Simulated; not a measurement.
# A GaN/AlN heterostructure: alignment and tunnelling, part 3 of 4

Is the second crystal in GaN/AlN a barrier for electrons, for holes, or both? The lead is GaN wurtzite(0001) and the layer set into it AlN wurtzite(0001), on a common net of side 3.22 Å (+0.0 % and +2.9 % against typed lattice constants near PBE's). Layer spacings come from each crystal relaxed along the normal on that net, and the joins take bond lengths estimated from both crystals. The first steps treat the bulk crystals alone.

PBE DFT, plane waves, PAW files (the session's first sound run).

So far. Step 3 (Band edges, strain 0, crystal GaN wurtzite(0001)): The searched edges give 1.71 eV, as on the mesh. Step 5 (The bulk crystal and its band edges, strain 0.0288 …): The searched edges give 3.47 eV, as on the mesh.

## 8. Transmission through the layer, 28 atoms

Level of this step: PBE DFT, plane waves, PAW files; ballistic transmission by layer matching, the first crystal as both leads.

System of this step: GaN (16) / AlN (12). The cell holds 28 atoms: 14 N, 8 Ga and 6 Al. Cell: a = 3.220 Å, b = 3.220 Å, c = 35.762 Å, α = 90.0°, β = 90.0°, γ = 120.0°. Regions: 0: GaN, 16 atoms (8 N and 8 Ga); 1: AlN, 12 atoms (6 N and 6 Al). The structure's axis is c.

A thicker layer on the same net, with the same lead.

Contents of input.yaml:

```yaml
crystal:
  lattice:
    - [3.22, 0.0, 0.0]
    - [-1.61, 2.7886018002, 0.0]
    - [0.0, 0.0, 35.7615548229]
  atoms:
    - { symbol: "N", position: [0.3333333333, 0.6666666667, 0.0] }
    - { symbol: Ga, position: [0.6666666667, 0.3333333333, 0.018039191] }
    - { symbol: "N", position: [0.6666666667, 0.3333333333, 0.0732824135] }
    - { symbol: Ga, position: [0.3333333333, 0.6666666667, 0.0913216046] }
    - { symbol: "N", position: [0.3333333333, 0.6666666667, 0.1465648271] }
    - { symbol: Ga, position: [0.6666666667, 0.3333333333, 0.1646040181] }
    - { symbol: "N", position: [0.6666666667, 0.3333333333, 0.2198472406] }
    - { symbol: Ga, position: [0.3333333333, 0.6666666667, 0.2378864317] }
    - { symbol: "N", position: [0.3333333333, 0.6666666667, 0.2931296542] }
    - { symbol: Ga, position: [0.6666666667, 0.3333333333, 0.3111688452] }
    - { symbol: "N", position: [0.6666666667, 0.3333333333, 0.3664120677] }
    - { symbol: Ga, position: [0.3333333333, 0.6666666667, 0.3844512587] }
    - { symbol: "N", position: [0.3333333333, 0.6666666667, 0.4396944812] }
    - { symbol: Ga, position: [0.6666666667, 0.3333333333, 0.4577336723] }
    - { symbol: "N", position: [0.6666666667, 0.3333333333, 0.5129768948] }
    - { symbol: Ga, position: [0.3333333333, 0.6666666667, 0.5310160858] }
    - { symbol: "N", position: [0.3333333333, 0.6666666667, 0.5856341643] }
    - { symbol: Al, position: [0.6666666667, 0.3333333333, 0.6008776416] }
    - { symbol: "N", position: [0.6666666667, 0.3333333333, 0.6545909463] }
    - { symbol: Al, position: [0.3333333333, 0.6666666667, 0.6698344236] }
    - { symbol: "N", position: [0.3333333333, 0.6666666667, 0.7235477282] }
    - { symbol: Al, position: [0.6666666667, 0.3333333333, 0.7387912055] }
    - { symbol: "N", position: [0.6666666667, 0.3333333333, 0.7925045102] }
    - { symbol: Al, position: [0.3333333333, 0.6666666667, 0.8077479875] }
    - { symbol: "N", position: [0.3333333333, 0.6666666667, 0.8614612921] }
    - { symbol: Al, position: [0.6666666667, 0.3333333333, 0.8767047694] }
    - { symbol: "N", position: [0.6666666667, 0.3333333333, 0.9304180741] }
    - { symbol: Al, position: [0.3333333333, 0.6666666667, 0.9456615514] }
kpoints:
  mp_grid: { grid: [12, 12, 1] }
scf:
  occupations: { method: fixed }
  max_iter: 120
hamiltonian:
  xc: pbe
output:
  eigenvalues: true
  dos: { projected: true, e_range: [-5, 7], de: 0.05 }
  transmission:
    leads: [[6, 10]]
    kpoints: [[0.0, 0.0]]
    e_range: [-1.5, 3.7]
    de: 0.07
  write_potential: true
  write_density: true
  volumetric_format: npy
checkpoint:
  write: b12.run
  compress: false
  write_wavefunctions: false
```

Run with:

```console
> dft run input.yaml --threads 4 --pin off --max-ram 16384MiB --backend cpu --events-out ev --progress --plain --runs-dir out
```

Numbers of over 12 decimals in the logs are rounded to 6 here.

What it wrote:

```text
[...]
Crystal: 28 atoms, lattice volume = 321.114 Å³
Basis set: ecut = 420 eV, 6371 PW (Γ)
Bands: 124, of which v1, the nominal top of the filled ones, is band 96 counted from 1 (95 counted from 0)
Symmetry: 6 space group operations
[...]
k-points: 19 of 144 (time reversal used)
[...]
SCF iter   1: F=—  HF=-38888.528684 eV  |F-HF|=—  |Δ(HF+E_count)|=         —  Δρ=1.24e-3  dr2=7.11e-2  ethr=1.77e-3  ⟨swp⟩=4.8  Hψ=7860  notcnv=0  defer=484
[...]
SCF iter   8: F=-38888.516684 eV  HF=-38888.516684 eV  |F-HF|=5.56e-9  |Δ(HF+E_count)|=   9.37e-8  Δρ=2.93e-6  dr2=3.36e-8  ethr=5.21e-11  ⟨swp⟩=13.7  Hψ=11799  notcnv=0
SCF 1 converged in 8 iterations: F = -38888.516684 eV  dr2 = 3.36e-8
[...]
transmission: 7 of 51 steps passed
transmission: 15 of 51 steps passed
[...]
transmission: 51 of 51 steps passed
SCF converged after 8 iterations
Free energy (F): -38888.516684 eV
[...]
Internal energy: -38888.516684 eV  (E = F + TS)
E sigma→0 (E₀):  -38888.516684 eV
Fermi energy:    8.992163 eV
[...]
--- Band table (eV; the first three rows and the last of 19) ---
  k-point 0: bands = [... 92 lower, 8.6321, 8.6321, 8.9922, 8.9922, 10.1064, 10.8924, 11.3844, 11.8222, ... 24 higher]
  k-point 1: bands = [... 92 lower, 8.5450, 8.5917, 8.6595, 8.9192, 10.5698, 11.2806, 11.7616, 12.1653, ... 24 higher]
  k-point 2: bands = [... 92 lower, 8.2002, 8.3182, 8.5024, 8.7195, 11.3670, 11.9779, 12.4322, 12.7754, ... 24 higher]
  k-point 18: bands = [... 92 lower, 6.9878, 7.0056, 7.5727, 7.5855, 12.8633, 13.4720, 13.8188, 14.1487, ... 24 higher]
--- Transmission ---
  basis      : 85 plane waves across, 51 finite elements along
  points     : 1, as listed
[...]
channels       : 0.000000e0 a spin
[...]
slowest decay  : 0.1211 /Å at (0.0000, 0.0000)
  junction   : crystal 0 to crystal 0, 11.79 to 42.31 Å
    transmission   : 0.000000e0 a spin
[...]
```

Elapsed: 34 s, on 4 threads of Arm Neoverse V1, shared host; peak memory 1.4 GiB.

The run converged, but its result is set aside: the leads' potential steps by 477 meV from one period to the next, far too much for a lead.

## 9. Aligning the bands

This step: Band offsets by the line-up of averaged potentials, PBE DFT, plane waves, PAW files.

The middles of both crystals in the thickest stack are taken as bulk-like. The averaged potential there ties each bulk run's band edges to one scale.

Contents of align.yaml:

```yaml
offset:
  left: { bulk: { run: GaN.run }, window: [5.671, 12.652], period: 5.2414 }
  right: { bulk: { run: AlN.run }, window: [24.65, 29.589], period: 4.932 }
  interface: { run: b12.run, axis: 3 }
```

Run with:

```console
> dft align-bands align.yaml -- --threads 4 --pin off
```

What it wrote:

```text
valence offset -0.641 eV, conduction offset +1.120 eV (right less left)
  left: levels by pbe on the potential of pbe; from 5.67 to 12.65 Å its average varies by 0.6307 eV and climbs by -0.6307; the bulk's density to 0.00 %
  right: levels by pbe on the potential of pbe; from 24.65 to 29.59 Å its average varies by 0.6752 eV and climbs by +0.6752; the bulk's density to 0.00 %
  line-up -0.1392 eV
  of the cell's run: the potential's macroscopic average varies by 0.6307 eV from 5.671 to 12.652 Å, more than 0.03 eV: the crystal is too thin there to have an interior, or the window reaches out of it, or the period is not the layers'; the potential's macroscopic average varies by 0.6752 eV from 24.650 to 29.589 Å, more than 0.03 eV: the crystal is too thin there to have an interior, or the window reaches out of it, or the period is not the layers'
```

Wall time 4 s (4 threads).

This step gave:

```yaml
valence_band_offset: -0.6407 eV
conduction_band_offset: 1.120 eV
line_up_of_the_mean_potentials: -0.1392 eV
climb_of_the_potential_across_the_left_window: -0.6307 eV
climb_of_the_potential_across_the_right_window: 0.6752 eV
```

The valence offset is -0.64 eV. The program warns that the averaged potential varies by up to 0.68 eV inside a window, over its limit of 0.03 eV, so these middles are not quite bulk-like. The climbs have opposite signs, a built-in field, so the offset depends on where the windows lie. By hand: the valence edge lies +4.116 eV from the mean potential in the first crystal and +3.615 eV in the second, and the means differ by -0.139 eV across the join, so the offset is (+3.615) − (+4.116) + (-0.139) = -0.641 eV.

## 10. The alignment as a diagram

This step: Band alignment, PBE DFT, plane waves, PAW files.

No new run: the edges on one scale.

The band alignment (eV, zero at the valence edge of the left side):

|  | conduction bottom | valence top |
| --- | --- | --- |
| GaN (PBE) | 1.71 | 0.00 |
| AlN (PBE) | 2.83 | -0.64 |

## 11. Relaxing the interfaces

This step: PBE DFT, plane waves, PAW files.

The stack is relaxed at a fixed cell, since the spacings at the joins were only estimated. The total length stays as laid. The atoms in the middle of the lead are held.

input.yaml: that of step 8 with these lines changed.

```diff
@@ -42,15 +42,7 @@
 output:
-  eigenvalues: true
-  dos: { projected: true, e_range: [-5, 7], de: 0.05 }
-  transmission:
-    leads: [[6, 10]]
-    kpoints: [[0.0, 0.0]]
-    e_range: [-1.5, 3.7]
-    de: 0.07
-  write_potential: true
-  write_density: true
-  volumetric_format: npy
-checkpoint:
-  write: b12.run
-  compress: false
-  write_wavefunctions: false
+  eigenvalues: false
+  forces: true
+relax:
+  f_tol: 0.03
+  max_steps: 40
+  constraints: [{ sites: [4, 5, 6, 7, 8, 9, 10, 11] }]
```

Run with:

```console
> dft run input.yaml --threads 4 --pin off --max-ram 16384MiB --backend cpu --events-out ev --progress --plain --runs-dir out
```

What it wrote:

```text
settings of this run that can trade accuracy for cost: output.eigenvalues: false. Do not mix this run's numbers with those of runs without the same settings; the input reference describes each key
[...]
Crystal: 28 atoms, lattice volume = 321.114 Å³
Basis set: ecut = 420 eV, 6371 PW (Γ), exchange–correlation on 48×48×480 points (8 copies of the dense FFT grid, shifted against one another)
Bands: 124, of which v1, the nominal top of the filled ones, is band 96 counted from 1 (95 counted from 0)
Symmetry: 6 space group operations
[...]
k-points: 19 of 144 (time reversal used)
[...]
SCF iter   1: F=—  HF=-38888.528429 eV  |F-HF|=—  |Δ(HF+E_count)|=         —  Δρ=1.24e-3  dr2=7.15e-2  ethr=1.77e-3  ⟨swp⟩=4.9  Hψ=7649  notcnv=0  defer=484
[...]
SCF iter   6: F=-38888.516580 eV  HF=-38888.516579 eV  |F-HF|=5.30e-7  |Δ(HF+E_count)|=   3.57e-6  Δρ=2.48e-5  dr2=1.26e-6  ethr=4.62e-9  ⟨swp⟩=2.0  Hψ=7543  notcnv=0
SCF 1 converged in 6 iterations: F = -38888.516580 eV  dr2 = 1.26e-6
[...]
relax step   1: F+E_penalty+E_count = -38888.51657985 eV  Δ(F+E_penalty+E_count) = +0.000e0 eV  max|allowed force component| = 5.902e-1 eV/Å  Δτ_max = 0.0000 Å  (6 SCF iters, dr2 threshold 2.25e-5 eV, accepted)
[...]
SCF iter   5: F=-38888.545522 eV  HF=-38888.545527 eV  |F-HF|=5.70e-6  |Δ(HF+E_count)|=   4.71e-6  Δρ=4.43e-5  dr2=5.06e-6  ethr=1.13e-8  ⟨swp⟩=4.0  Hψ=7713  notcnv=0
SCF 2 converged in 5 iterations: F = -38888.545522 eV  dr2 = 5.06e-6
relax step   2: F+E_penalty+E_count = -38888.54552155 eV  Δ(F+E_penalty+E_count) = -2.894e-2 eV  max|allowed force component| = 2.819e-1 eV/Å  Δτ_max = 0.0351 Å  (5 SCF iters, dr2 threshold 2.18e-5 eV, accepted)
SCF iter   1: F=—  HF=-38888.554970 eV  |F-HF|=—  |Δ(HF+E_count)|=         —  Δρ=1.48e-3  dr2=8.52e-3  ethr=4.29e-5  ⟨swp⟩=3.5  Hψ=4574  notcnv=0  defer=418
[...]
SCF iter   5: F=-38888.553032 eV  HF=-38888.553034 eV  |F-HF|=1.80e-6  |Δ(HF+E_count)|=   2.26e-6  Δρ=3.01e-5  dr2=2.65e-6  ethr=2.59e-9  ⟨swp⟩=4.1  Hψ=7710  notcnv=0
SCF 3 converged in 5 iterations: F = -38888.553032 eV  dr2 = 2.65e-6
relax step   3: F+E_penalty+E_count = -38888.55303227 eV  Δ(F+E_penalty+E_count) = -7.511e-3 eV  max|allowed force component| = 3.533e-2 eV/Å  Δτ_max = 0.0230 Å  (5 SCF iters, dr2 threshold 4.97e-6 eV, accepted)
SCF iter   1: F=—  HF=-38888.553514 eV  |F-HF|=—  |Δ(HF+E_count)|=         —  Δρ=1.71e-4  dr2=4.77e-5  ethr=3.00e-7  ⟨swp⟩=2.1  Hψ=4472  notcnv=0  defer=418
[...]
SCF iter   5: F=-38888.553128 eV  HF=-38888.553128 eV  |F-HF|=1.60e-8  |Δ(HF+E_count)|=   1.14e-8  Δρ=3.00e-6  dr2=3.23e-8  ethr=5.21e-11  ⟨swp⟩=4.0  Hψ=7680  notcnv=0
SCF 4 converged in 5 iterations: F = -38888.553128 eV  dr2 = 3.23e-8
relax step   4: F+E_penalty+E_count = -38888.55312770 eV  Δ(F+E_penalty+E_count) = -9.543e-5 eV  max|allowed force component| = 1.189e-2 eV/Å  Δτ_max = 0.0018 Å  (5 SCF iters, accepted)
SCF converged after 5 iterations
Free energy (F): -38888.553128 eV
[...]
Internal energy: -38888.553128 eV  (E = F + TS)
E sigma→0 (E₀):  -38888.553128 eV
Fermi energy:    8.637197 eV
[...]
--- Forces (eV/Å), atoms counted from 1 ---
  atom   1  N      0.00000000    -0.00000000    -0.00453923
  atom   2  Ga     0.00000000     0.00000000     0.01017007
  atom   3  N      0.00000000     0.00000000    -0.01188963
  atom   4  Ga     0.00000000    -0.00000000     0.00951342
  atom   5  N      0.00000000    -0.00000000     0.15578250
  atom   6  Ga    -0.00000000     0.00000000    -0.18582311
  atom   7  N      0.00000000     0.00000000     0.18623282
  atom   8  Ga     0.00000000    -0.00000000    -0.18642588
  atom   9  N      0.00000000    -0.00000000     0.18639294
  atom  10  Ga    -0.00000000     0.00000000    -0.18745645
  atom  11  N      0.00000000     0.00000000     0.18522666
  atom  12  Ga     0.00000000    -0.00000000    -0.15470895
  atom  13  N      0.00000000    -0.00000000    -0.00864692
  atom  14  Ga    -0.00000000     0.00000000     0.00872268
  atom  15  N      0.00000000     0.00000000    -0.00829768
  atom  16  Ga     0.00000000    -0.00000000     0.00736974
  atom  17  N      0.00000000    -0.00000000    -0.00530091
  atom  18  Al     0.00000000     0.00000000     0.00297905
  atom  19  N     -0.00000000     0.00000000    -0.00207621
  atom  20  Al     0.00000000    -0.00000000     0.00164355
  atom  21  N     -0.00000000     0.00000000    -0.00255532
  atom  22  Al     0.00000000     0.00000000     0.00231127
  atom  23  N      0.00000000     0.00000000    -0.00239423
  atom  24  Al    -0.00000000    -0.00000000     0.00256456
  atom  25  N      0.00000000    -0.00000000    -0.00243154
  atom  26  Al    -0.00000000     0.00000000     0.00223991
  atom  27  N      0.00000000     0.00000000    -0.00217911
  atom  28  Al     0.00000000    -0.00000000     0.00356600
  max |Σ_I F_I| component: 1.00e-5 eV/Å
--- Relaxed structure (4 steps of the walk, 4 accepted, 0 SCFs on fresh bases) ---
  F+E_penalty+E_count = -38888.55312770 eV   max|allowed force component| = 1.189e-2 eV/Å
  atoms:
    - { symbol: N, position: [0.333333, 0.666667, 0.000288814] }
    - { symbol: Ga, position: [0.666667, 0.333333, 0.018239] }
    - { symbol: N, position: [0.666667, 0.333333, 0.073600] }
    - { symbol: Ga, position: [0.333333, 0.666667, 0.091233] }
    - { symbol: N, position: [0.333333, 0.666667, 0.1465648271] }
    - { symbol: Ga, position: [0.666667, 0.333333, 0.164604] }
    - { symbol: N, position: [0.666667, 0.333333, 0.219847] }
    - { symbol: Ga, position: [0.333333, 0.666667, 0.237886] }
    - { symbol: N, position: [0.333333, 0.666667, 0.2931296542] }
    - { symbol: Ga, position: [0.666667, 0.333333, 0.311169] }
    - { symbol: N, position: [0.666667, 0.333333, 0.366412] }
    - { symbol: Ga, position: [0.333333, 0.666667, 0.384451] }
    - { symbol: N, position: [0.333333, 0.666667, 0.439818] }
    - { symbol: Ga, position: [0.666667, 0.333333, 0.457450] }
    - { symbol: N, position: [0.666667, 0.333333, 0.512837] }
    - { symbol: Ga, position: [0.333333, 0.666667, 0.530569] }
    - { symbol: N, position: [0.333333, 0.666667, 0.586072] }
    - { symbol: Al, position: [0.666667, 0.333333, 0.601622] }
    - { symbol: N, position: [0.666667, 0.333333, 0.654913] }
    - { symbol: Al, position: [0.333333, 0.666667, 0.670736] }
    - { symbol: N, position: [0.333333, 0.666667, 0.723981] }
    - { symbol: Al, position: [0.666667, 0.333333, 0.739795] }
    - { symbol: N, position: [0.666667, 0.333333, 0.793040] }
    - { symbol: Al, position: [0.333333, 0.666667, 0.808856] }
    - { symbol: N, position: [0.333333, 0.666667, 0.862099] }
    - { symbol: Al, position: [0.666667, 0.333333, 0.877919] }
    - { symbol: N, position: [0.666667, 0.333333, 0.931164] }
    - { symbol: Al, position: [0.333333, 0.666667, 0.946940] }
[...]
```

The job ended after 60 s (4 threads; peak memory 1.3 GiB; 4 min of CPU time).

The steps of the relaxation:

| step | energy less that of the first step (eV) | largest force component (eV/Å) |
| --- | --- | --- |
| 1 | 0.0000 | 0.5902 |
| 2 | -0.0289 | 0.2819 |
| 3 | -0.0365 | 0.0353 |
| 4 | -0.0365 | 0.0119 |

Forces are held to the 6 operations that the run works with; a distortion that breaks them can't arise in this run.

The atoms that moved most (Å):

| atom | dx | dy | dz | length |
| --- | --- | --- | --- | --- |
| Al28 | 0.000 | 0.000 | 0.046 | 0.046 |
| Al26 | 0.000 | 0.000 | 0.043 | 0.043 |
| Al24 | 0.000 | 0.000 | 0.040 | 0.040 |
| Al22 | 0.000 | 0.000 | 0.036 | 0.036 |
| Al20 | 0.000 | 0.000 | 0.032 | 0.032 |
| N27 | 0.000 | 0.000 | 0.027 | 0.027 |
| Al18 | 0.000 | 0.000 | 0.027 | 0.027 |
| N25 | 0.000 | 0.000 | 0.023 | 0.023 |

Final coordinates:

```xyz
28
Lattice="3.2200 0.0000 0.0000 -1.6100 2.7886 0.0000 0.0000 0.0000 35.7616" Properties=species:S:1:pos:R:3 pbc="T T T"
N     0.0000    1.8591    0.0103
Ga    1.6100    0.9295    0.6522
N     1.6100    0.9295    2.6321
Ga    0.0000    1.8591    3.2626
N     0.0000    1.8591    5.2414
Ga    1.6100    0.9295    5.8865
N     1.6100    0.9295    7.8621
Ga    0.0000    1.8591    8.5072
N     0.0000    1.8591   10.4828
Ga    1.6100    0.9295   11.1279
N     1.6100    0.9295   13.1035
Ga    0.0000    1.8591   13.7486
N     0.0000    1.8591   15.7286
Ga    1.6100    0.9295   16.3591
N     1.6100    0.9295   18.3399
Ga    0.0000    1.8591   18.9740
N     0.0000    1.8591   20.9588
Al    1.6100    0.9295   21.5150
N     1.6100    0.9295   23.4207
Al    0.0000    1.8591   23.9865
N     0.0000    1.8591   25.8907
Al    1.6100    0.9295   26.4562
N     1.6100    0.9295   28.3603
Al    0.0000    1.8591   28.9259
N     0.0000    1.8591   30.8300
Al    1.6100    0.9295   31.3957
N     1.6100    0.9295   33.2999
Al    0.0000    1.8591   33.8640
```

Numbers from this step:

```
free energy  : -38888.5531 eV
Fermi energy : 8.637 eV
```

The largest force component on a free atom ends at 0.012 eV/Å.

[end of part 3 of 4]

[Logs are printed without paths, hosts, clocks, repeated set-up lines and the standing remarks that a program may print on its own settings, such as how far it seeks lower states.]

[Hosts, paths, dates, database ids (printed as entryN), source tags and the programs' standing remarks are cut or masked in the printed files.]
